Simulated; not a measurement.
**The arsenene bilayer (AB) under a gate**

How does the arsenene bilayer (AB) take up charge from its gate?

Main program and level: unnamed code; plane-wave DFT, PBE-D3(BJ), built-in PAW (set soft_1); PAW set soft_1.

## 1. The starting structure

The cell holds 4 atoms: 4 As. Cell: a = 3.610 Å, b = 3.610 Å, c = 42.600 Å, α = 90.0°, β = 90.0°, γ = 120.0°. Regions: layer 1: arsenene, 2 atoms (2 As); layer 2: arsenene, 2 atoms (2 As). Vacuum lies along c.

## 2. Relaxing the slab

The starting cell is a guess, so the in-plane lattice and the atoms are relaxed first, with the slab cut off from its images along the normal.

input.yaml reads:

```yaml
crystal:
  lattice:
    - [3.61, 0.0, 0.0]
    - [-1.805, 3.1263517077, 0.0]
    - [0.0, 0.0, 42.6000000002]
  atoms:
    - { symbol: As, position: [0.6666666667, 0.3333333333, 0.4319248826] }
    - { symbol: As, position: [0.3333333333, 0.6666666667, 0.4647887324] }
    - { symbol: As, position: [0.0, 0.0, 0.5352112676] }
    - { symbol: As, position: [0.6666666667, 0.3333333333, 0.5680751174] }
  periodic: [true, true, false]
kpoints:
  mp_grid: { grid: [12, 12, 1] }
hamiltonian:
  xc: pbe
  dispersion: d3bj
  pseudopotentials: { kind: paw, paw: { folder: soft_1 } }
scf:
  occupations: { method: fermi_dirac, width: 0.05 }
  convergence: { dr2_threshold: 1.0e-09 }
relax:
  f_tol: 0.004
  max_steps: 90
  cell: {}
output:
  write_potential: true
  write_density: true
  volumetric_format: npy
```

Command:

```sh
> dft run input.yaml --threads 4 --pin off --max-ram 16384MiB --backend cpu --events-out ev --progress --plain --runs-dir out
```

Numbers of over 12 decimals in the logs are rounded to 6 here.

Output:

```text
Warning: relax.cell: scf.convergence.dr2_threshold = 1e-9 eV is looser than the 1.60230732203e-10 eV advised for a relaxation that steers and ends on the stress (1e-10 eV for each atom of the cell: 4, times the square of relax.cell.stress_2d_tol = 0.05 N/m over 15.8 Å (the atoms' height at the walk's start and 5 Å past either face), 3.165e-2 GPa, over a crystal's default 0.05). What an SCF threshold leaves in a stress goes as its square root, and in the free energy as the threshold itself, and one threshold admits the most on a small cell: [figures from the program's tests cut] Set scf.convergence.dr2_threshold to 1.60230732203e-10 eV or tighter. [rest of the remark cut]
Engine: dft, aarch64-unknown-linux-gnu
Pseudopotentials: kind: paw
Pseudopotential: As, paw, valence charge 15, recommended cutoff 420 eV (normal), soft_1/As.paw
Functional definition: PBE
  parameter kappa = 0.804
  parameter beta = 0.066725
  exchange = pbe_x(kappa = kappa, mu = beta*pi^2/3)
  correlation = pbe_c(beta = beta)
Crystal: 4 atoms, lattice volume = 480.789 Å³
Basis set: ecut = 420 eV, 9287 PW (Γ), exchange–correlation on 50×50×576 points (8 copies of the dense FFT grid, shifted against one another)
Bands: 36, of which v1, the nominal top of the filled ones, is band 30 counted from 1 (29 counted from 0)
Symmetry: 12 space group operations
Space group: P-3m1 (ITA 164), of the structure as read, at distance tolerance 7.8e-5 Å
k-points: 19 of 144
Non-local potential: As, projectors of the file, l = 0: 2, l = 1: 2, l = 2: 3, l = 3: 1
PAW form: soft (Blöchl's): semilocal exchange-correlation on the pseudo side does not see the compensation charge
PAW one-centre angular grid: As, 590 points (default); XC on 64 Gauss nodes
Initial density: superposition of atomic densities (neutral atoms: chi_scale 0, normalization atom)
Initial wavefunctions: pseudopotential atomic-orbital guess
Functional: x = pbe(κ = 0.804, μ = 0.219515), c = pbe(β = 0.066725)
iter 1 solved again at ethr=8.73e-4 eV; its pass at ethr=3.10e-3 eV (dr2=5.24e-1 eV) is discarded
SCF iter   1: F=—  HF=-19425.697173 eV  |F-HF|=—  |Δ(HF+E_count)|=         —  Δρ=1.18e-2  dr2=5.26e-1  ethr=8.73e-4  ⟨swp⟩=1.9  Hψ=4667  notcnv=0
preconditioner: auto → Resta (q_TF=auto, 1.929 Å⁻¹)  ε∞=1.7  [insulator: Δε(μ)=0.750 eV  Ē_g=8.816 eV  σ=0.050 eV  W_gap=1.00  n_scr=26 (ndim 8)  ℏωp=7.6 eV  f_vac=0.768  D(μ)=0.00/eV (n_scr^D=0)  ε∞_Penn≈1.7  vacuum switching on, ρ_ref=5.6e-3 e/Å³]
SCF iter   2: F=—  HF=-19425.640895 eV  |F-HF|=—  |Δ(HF+E_count)|=   5.63e-2  Δρ=6.18e-3  dr2=1.43e-1  ethr=8.73e-4  ⟨swp⟩=2.9  Hψ=997  notcnv=0
SCF iter   3: F=—  HF=-19425.679183 eV  |F-HF|=—  |Δ(HF+E_count)|=   3.83e-2  Δρ=3.14e-3  dr2=4.28e-1  ethr=2.38e-4  ⟨swp⟩=4.2  Hψ=1271  notcnv=0  recentre
SCF iter   4: F=—  HF=-19425.628120 eV  |F-HF|=—  |Δ(HF+E_count)|=   5.11e-2  Δρ=5.89e-4  dr2=1.63e-3  ethr=2.38e-4  ⟨swp⟩=3.5  Hψ=1038  notcnv=0
SCF iter   5: F=—  HF=-19425.628492 eV  |F-HF|=—  |Δ(HF+E_count)|=   3.72e-4  Δρ=2.27e-4  dr2=1.15e-4  ethr=2.72e-6  ⟨swp⟩=2.9  Hψ=990  notcnv=0
SCF iter   6: F=—  HF=-19425.628633 eV  |F-HF|=—  |Δ(HF+E_count)|=   1.41e-4  Δρ=2.16e-5  dr2=2.70e-6  ethr=1.92e-7  ⟨swp⟩=2.9  Hψ=965  notcnv=0
SCF iter   7: F=—  HF=-19425.628675 eV  |F-HF|=—  |Δ(HF+E_count)|=   4.15e-5  Δρ=7.36e-6  dr2=2.46e-7  ethr=4.51e-9  ⟨swp⟩=3.0  Hψ=1438  notcnv=0
SCF iter   8: F=—  HF=-19425.628675 eV  |F-HF|=—  |Δ(HF+E_count)|=   3.76e-7  Δρ=2.09e-6  dr2=3.08e-8  ethr=4.09e-10  ⟨swp⟩=3.0  Hψ=1441  notcnv=0
SCF iter   9: F=—  HF=-19425.628675 eV  |F-HF|=—  |Δ(HF+E_count)|=   3.47e-8  Δρ=5.75e-7  dr2=1.31e-9  ethr=5.13e-11  ⟨swp⟩=3.0  Hψ=1419  notcnv=0
SCF iter  10: F=-19425.628675 eV  HF=-19425.628675 eV  |F-HF|=3.13e-10  |Δ(HF+E_count)|=   3.06e-9  Δρ=1.11e-7  dr2=9.22e-11  ethr=1.67e-12  ⟨swp⟩=10.2  Hψ=4604  notcnv=0
SCF 1 converged in 10 iterations: F = -19425.628675 eV  dr2 = 9.22e-11
  greatest PAW one-centre occupation: 0.999 electrons in one spin orbital (limit 2), on the As atom at site 2 (counted from 0), in its partial waves of l = 2
relax step   1: F+E_penalty+E_count = -19425.62867519 eV  Δ(F+E_penalty+E_count) = +0.000e0 eV  max|allowed force component| = 2.420e-1 eV/Å  Δτ_max = 0.0000 Å  P = -0.772 N/m  Ω = 480.789 Å³  fix = [c, alpha, beta]  reactions: c +0.000 N/m  (10 SCF iters, accepted)
Crystal: 4 atoms, lattice volume = 480.056 Å³
Basis set: ecut = 420 eV, 9275 PW (Γ), exchange–correlation on 50×50×576 points (8 copies of the dense FFT grid, shifted against one another)
Initial density: handed on by an earlier stage of this run
Initial wavefunctions: those handed on with the density
iter 1 solved again at ethr=1.29e-4 eV; its pass at ethr=3.10e-3 eV (dr2=7.74e-2 eV) is discarded
SCF iter   1: F=—  HF=-19425.643290 eV  |F-HF|=—  |Δ(HF+E_count)|=         —  Δρ=6.22e-3  dr2=7.81e-2  ethr=1.29e-4  ⟨swp⟩=2.0  Hψ=3788  notcnv=0
preconditioner: auto → LDOS  [insulator: Δε(μ)=0.386 eV  Ē_g=8.929 eV  σ=0.050 eV  W_gap=0.96  n_scr=26 (ndim 8)  ℏωp=7.6 eV  f_vac=0.783  D(μ)=0.09/eV (n_scr^D=2)  ε∞_Penn≈1.7  β→1.0]
SCF iter   2: F=—  HF=-19425.670645 eV  |F-HF|=—  |Δ(HF+E_count)|=   2.74e-2  Δρ=1.83e-3  dr2=1.36e-1  ethr=1.29e-4  ⟨swp⟩=3.3  Hψ=1145  notcnv=0
SCF iter   3: F=—  HF=-19425.668537 eV  |F-HF|=—  |Δ(HF+E_count)|=   2.11e-3  Δρ=1.83e-3  dr2=1.31e-1  ethr=1.29e-4  ⟨swp⟩=4.2  Hψ=1266  notcnv=0
SCF iter   4: F=—  HF=-19425.655001 eV  |F-HF|=—  |Δ(HF+E_count)|=   1.35e-2  Δρ=6.50e-4  dr2=1.65e-2  ethr=1.29e-4  ⟨swp⟩=2.8  Hψ=910  notcnv=0
SCF iter   5: F=—  HF=-19425.652583 eV  |F-HF|=—  |Δ(HF+E_count)|=   2.42e-3  Δρ=1.97e-4  dr2=1.44e-3  ethr=2.75e-5  ⟨swp⟩=2.2  Hψ=880  notcnv=0
SCF iter   6: F=—  HF=-19425.652391 eV  |F-HF|=—  |Δ(HF+E_count)|=   1.93e-4  Δρ=2.99e-5  dr2=3.79e-5  ethr=2.40e-6  ⟨swp⟩=2.2  Hψ=875  notcnv=0
SCF iter   7: F=—  HF=-19425.652387 eV  |F-HF|=—  |Δ(HF+E_count)|=   3.16e-6  Δρ=5.95e-6  dr2=3.51e-7  ethr=6.32e-8  ⟨swp⟩=2.7  Hψ=926  notcnv=0
SCF iter   8: F=—  HF=-19425.652429 eV  |F-HF|=—  |Δ(HF+E_count)|=   4.17e-5  Δρ=1.21e-6  dr2=1.49e-8  ethr=5.84e-10  ⟨swp⟩=3.1  Hψ=1447  notcnv=0
SCF iter   9: F=-19425.652429 eV  HF=-19425.652429 eV  |F-HF|=7.53e-10  |Δ(HF+E_count)|=   7.96e-9  Δρ=2.91e-7  dr2=6.38e-10  ethr=1.67e-12  ⟨swp⟩=9.4  Hψ=5532  notcnv=0
SCF 2 converged in 9 iterations: F = -19425.652429 eV  dr2 = 6.38e-10
[...]
SCF iter   3: F=—  HF=-19425.674234 eV  |F-HF|=—  |Δ(HF+E_count)|=   3.05e-3  Δρ=8.45e-4  dr2=2.43e-2  ethr=6.42e-5  ⟨swp⟩=3.8  Hψ=1308  notcnv=0
SCF iter   4: F=—  HF=-19425.671513 eV  |F-HF|=—  |Δ(HF+E_count)|=   2.72e-3  Δρ=2.78e-4  dr2=2.57e-3  ethr=4.05e-5  ⟨swp⟩=2.2  Hψ=843  notcnv=0
SCF iter   5: F=—  HF=-19425.671061 eV  |F-HF|=—  |Δ(HF+E_count)|=   4.52e-4  Δρ=8.95e-5  dr2=2.96e-4  ethr=4.28e-6  ⟨swp⟩=2.2  Hψ=864  notcnv=0
SCF iter   6: F=—  HF=-19425.671023 eV  |F-HF|=—  |Δ(HF+E_count)|=   3.80e-5  Δρ=1.42e-5  dr2=6.68e-6  ethr=4.93e-7  ⟨swp⟩=2.4  Hψ=897  notcnv=0
SCF iter   7: F=—  HF=-19425.671029 eV  |F-HF|=—  |Δ(HF+E_count)|=   6.03e-6  Δρ=4.06e-6  dr2=1.94e-7  ethr=1.11e-8  ⟨swp⟩=3.6  Hψ=1417  notcnv=0
SCF iter   8: F=—  HF=-19425.671070 eV  |F-HF|=—  |Δ(HF+E_count)|=   4.10e-5  Δρ=8.93e-7  dr2=2.17e-8  ethr=3.24e-10  ⟨swp⟩=3.8  Hψ=1438  notcnv=0
SCF iter   9: F=—  HF=-19425.671070 eV  |F-HF|=—  |Δ(HF+E_count)|=   1.53e-9  Δρ=2.66e-7  dr2=2.81e-9  ethr=3.62e-11  ⟨swp⟩=2.8  Hψ=845  notcnv=0
SCF iter  10: F=-19425.671070 eV  HF=-19425.671070 eV  |F-HF|=3.64e-11  |Δ(HF+E_count)|=  7.28e-10  Δρ=4.52e-8  dr2=2.07e-11  ethr=1.67e-12  ⟨swp⟩=10.7  Hψ=4573  notcnv=0
SCF 3 converged in 10 iterations: F = -19425.671070 eV  dr2 = 2.07e-11
relax step   3: F+E_penalty+E_count = -19425.67107045 eV  Δ(F+E_penalty+E_count) = -1.864e-2 eV  max|allowed force component| = 2.617e-2 eV/Å  Δτ_max = 0.1951 Å  P = +1.494 N/m  Ω = 483.681 Å³  energy of the carried Pulay correction = -9.135e-5 eV  fix = [c, alpha, beta]  reactions: c +0.000 N/m  (10 SCF iters, accepted)
[...]
relax step   4: F+E_penalty+E_count = -19425.66847079 eV  Δ(F+E_penalty+E_count) = +2.600e-3 eV  max|allowed force component| = 1.701e-1 eV/Å  Δτ_max = 0.1172 Å  P = +1.067 N/m  Ω = 492.150 Å³  energy of the carried Pulay correction = -3.558e-4 eV  fix = [c, alpha, beta]  (9 SCF iters, rejected (line search))
[...]
relax step   5: F+E_penalty+E_count = -19425.68431792 eV  Δ(F+E_penalty+E_count) = -1.325e-2 eV  max|allowed force component| = 2.798e-2 eV/Å  Δτ_max = 0.0310 Å  P = -0.167 N/m  Ω = 497.229 Å³  energy of the carried Pulay correction = -5.121e-4 eV  fix = [c, alpha, beta]  reactions: c -0.000 N/m  (9 SCF iters, accepted)
[...]
relax step   6: F+E_penalty+E_count = -19425.68482218 eV  Δ(F+E_penalty+E_count) = -5.043e-4 eV  max|allowed force component| = 7.161e-3 eV/Å  Δτ_max = 0.0138 Å  P = -0.012 N/m  Ω = 496.889 Å³  energy of the carried Pulay correction = -5.017e-4 eV  fix = [c, alpha, beta]  reactions: c -0.000 N/m  (7 SCF iters, accepted)
[...]
relax step   7: F+E_penalty+E_count = -19425.68485125 eV  Δ(F+E_penalty+E_count) = -2.907e-5 eV  max|allowed force component| = 1.826e-3 eV/Å  Δτ_max = 0.0048 Å  P = +0.007 N/m  Ω = 496.945 Å³  energy of the carried Pulay correction = -5.034e-4 eV  fix = [c, alpha, beta]  reactions: c +0.000 N/m  (7 SCF iters, accepted)
Initial wavefunctions: pseudopotential atomic-orbital guess (no wavefunctions were taken with the density)
iter 1 solved again at ethr=2.28e-7 eV; its pass at ethr=3.10e-3 eV (dr2=1.37e-4 eV) is discarded
SCF iter   1: F=—  HF=-19425.685265 eV  |F-HF|=—  |Δ(HF+E_count)|=         —  Δρ=2.02e-5  dr2=2.38e-7  ethr=2.28e-7  ⟨swp⟩=5.7  Hψ=6137  notcnv=0
SCF iter   2: F=—  HF=-19425.685454 eV  |F-HF|=—  |Δ(HF+E_count)|=   1.89e-4  Δρ=2.11e-6  dr2=1.71e-8  ethr=3.96e-10  ⟨swp⟩=4.1  Hψ=1680  notcnv=0
SCF iter   3: F=—  HF=-19425.685453 eV  |F-HF|=—  |Δ(HF+E_count)|=   9.96e-7  Δρ=1.05e-6  dr2=7.75e-9  ethr=2.84e-11  ⟨swp⟩=3.8  Hψ=1861  notcnv=0
SCF iter   4: F=—  HF=-19425.685454 eV  |F-HF|=—  |Δ(HF+E_count)|=   7.98e-7  Δρ=2.91e-7  dr2=1.58e-9  ethr=1.29e-11  ⟨swp⟩=2.4  Hψ=1299  notcnv=0
SCF iter   5: F=-19425.685454 eV  HF=-19425.685454 eV  |F-HF|=1.47e-8  |Δ(HF+E_count)|=   1.19e-7  Δρ=9.54e-8  dr2=1.04e-10  ethr=1.67e-12  ⟨swp⟩=13.7  Hψ=5099  notcnv=0
SCF 8 converged in 5 iterations: F = -19425.685454 eV  dr2 = 1.04e-10
relax step   8: F+E_penalty+E_count = -19425.68545399 eV  Δ(F+E_penalty+E_count) = -6.027e-4 eV  max|allowed force component| = 1.975e-3 eV/Å  Δτ_max = 0.0000 Å  P = +0.014 N/m  Ω = 496.945 Å³  fix = [c, alpha, beta]  reactions: c +0.000 N/m  stress off target by 1.39e-2 N/m on what of the cell is left free  SCF on the basis re-selected at this cell (its energy is not comparable with the rows above)  (5 SCF iters)
basis re-selected at this cell: Δ(F+E_penalty+E_count) = -6.027e-4 eV, ΔP = +0.007 N/m vs the last step (what re-selecting the basis moved, of the pressure what is left beyond the Pulay correction that the steps carried, after the strain that the cell walked since its last selection, with what the two solves' SCF thresholds leave and, on support functions, any second-order correction that the steps lacked; it is no m [...]
WARN: The input density's exchange-correlation potential varies sharply where the density is thin. Do not read a vacuum level from v_tot or v_xc, or from such a field of the output density. On a cell that repeats whose density bears no net charge and no dipole along the vacuum's axis use v_es (v_loc + v_h of the components); under efield.dipole_correction with no amplitude use v_es + v_field, which holds any external [...]
SCF converged after 5 iterations
Free energy (F): -19425.685454 eV
Harris-Foulkes:  -19425.685454 eV  (|F-HF|=1.47e-8)
Internal energy: -19425.679924 eV  (E = F + TS)
E sigma→0 (E₀):  -19425.682689 eV
Entropy (-TS):   -0.005530 eV (-1.383 meV/atom)
Fermi energy:    -4.145152 eV
--- Per-component energies (eV) ---
  E_band       = -1834.040660
  E_kinetic    = 386.003247
  E_local      = -242351.507223  (includes V_loc(G=0)·N_el)
  E_nonlocal   = -1571.675751
  E_hartree    = 121222.713582
  E_xc         = -280.168242
  E_vxc        = -292.854946  (∫ρ·V_xc dr)
  E_paw        = -8053.717890  (= ΣΔE_a)
  E_vpaw       = -449.432420  (= ΣTr[D̂ρ^β])
  E_aug_tail   = -0.000020  (compensation charges beyond the density's cutoff)
  E_ewald      = 111223.889468
  E_disp       = -1.217095  (pairwise vdW)
  E_smearing   = -0.005530  (= −TS)
  E_closure    = 0.000000  (closes the sum)
  Σ components = -19425.685454   (vs F -19425.685454, Δ=0.00e0)
--- Forces (eV/Å), atoms counted from 1 ---
  atom   1  As     0.00000000    -0.00000000     0.00129691
  atom   2  As     0.00000000     0.00000000    -0.00197476
  atom   3  As     0.00000000    -0.00000000     0.00197476
  atom   4  As    -0.00000000     0.00000000    -0.00129691
  max |Σ_I F_I| component: 5.78e-19 eV/Å
--- 2D stress c σ (N/m, compression-positive) ---
        0.013860      -0.000000      -0.000000
       -0.000000       0.013860      -0.000000
       -0.000000      -0.000000       0.000000
  P = ½ c Tr σ = 0.0139 N/m
--- Band table (eV; the first three rows and the last of 19) ---
  k-point 0: bands = [... 26 lower, -5.8492, -5.6613, -5.6613, -4.5976, -3.9986, -2.7189, -2.7189, -2.1053, ... 2 higher]
  k-point 1: bands = [... 26 lower, -6.1650, -6.1289, -5.7590, -4.2180, -3.4847, -2.8111, -2.5231, -1.9924, ... 2 higher]
  k-point 2: bands = [... 26 lower, -6.6404, -6.1670, -6.1005, -4.8113, -3.3007, -2.4445, -2.1521, -1.6892, ... 2 higher]
  k-point 18: bands = [... 26 lower, -8.0972, -7.4901, -7.4901, -6.7772, -2.9327, -2.9327, -1.8876, -0.1075, ... 2 higher]
  the weakly bound empty levels are not read free of the cell's end (no_gap_told)
--- Relaxed structure (7 steps of the walk, 6 accepted, 1 SCFs on fresh bases) ---
  F+E_penalty+E_count = -19425.68545399 eV   max|allowed force component| = 1.975e-3 eV/Å   (the final SCF, on the basis selected at the relaxed cell)
  cell:  # Å, volume = 496.9446 Å³
    - [3.670150, 0.0, 0]
    - [-1.835075, 3.178443, 0]
    - [0, 0, 42.6000000002]
  atoms:
    - { symbol: As, position: [0.666667, 0.333333, 0.442233] }
    - { symbol: As, position: [0.333333, 0.666667, 0.473823] }
    - { symbol: As, position: [2.3129646340972137e-18, 1.3877787809430044e-17, 0.526177] }
    - { symbol: As, position: [0.666667, 0.333333, 0.557767] }
```

It took 46 s on 4 threads of Arm Neoverse V1, shared host; peak memory 0.99 GiB.

The steps of the relaxation:

```
step  energy less that of the first step (eV)  largest force component (eV/Å)  volume (Å³)
   1                                   0.0000                          0.2420       480.79
   2                                  -0.0238                          0.1259       480.06
   3                                  -0.0424                          0.0262       483.68
   4                                  -0.0398                          0.1701       492.15
   5                                  -0.0556                          0.0280       497.23
   6                                  -0.0561                          0.0072       496.89
   7                                  -0.0562                          0.0018       496.94
  8*                                  -0.0568                          0.0020       496.94
```

Relaxation steps marked * repeat the geometry before them on a plane-wave basis chosen anew for their cell, so energy and pressure can jump there. Relaxation step 4 was tried and not accepted.

The run keeps the 12 symmetry operations that it works with, so distortions that break them were not tested.

```
cell as run  before  after  change
      a (Å)   3.610  3.670  +1.7 %
      b (Å)   3.610  3.670  +1.7 %
```

The atoms that moved most (Å, along periodic axes as changes of fractional coordinates times the final cell, across vacuum about the mean position):

```
atom     dx     dy      dz  length
 As4  0.000  0.000  -0.439   0.439
 As1  0.000  0.000   0.439   0.439
 As2  0.000  0.000   0.385   0.385
 As3  0.000  0.000  -0.385   0.385
```

The relaxed structure:

```xyz
4
Lattice="3.6702 0.0000 0.0000 -1.8351 3.1784 0.0000 0.0000 0.0000 42.6000" Properties=species:S:1:pos:R:3
As    1.8351    1.0595   18.8391
As    0.0000    2.1190   20.1849
As    0.0000    0.0000   22.4151
As    1.8351    1.0595   23.7609
```

Numbers from this step:

```yaml
energy_at_zero_smearing: -19425.6827 eV
```

The lattice constant a goes from 3.610 to 3.670 Å.

(Continued in part 2 of 3.)

[Logs are printed without paths, hosts, clocks, repeated set-up lines and the standing remarks that a program may print on its own settings, such as how far it seeks lower states.]

[Hosts, paths, dates, database ids (printed as entryN), source tags and the programs' standing remarks are cut or masked in the printed files.]

[Maps of the electrostatic potential energy from the program leave out the sawtooth potential of an applied field or a dipole correction, so their vacuum need not be flat; planar profiles and work functions include it.]
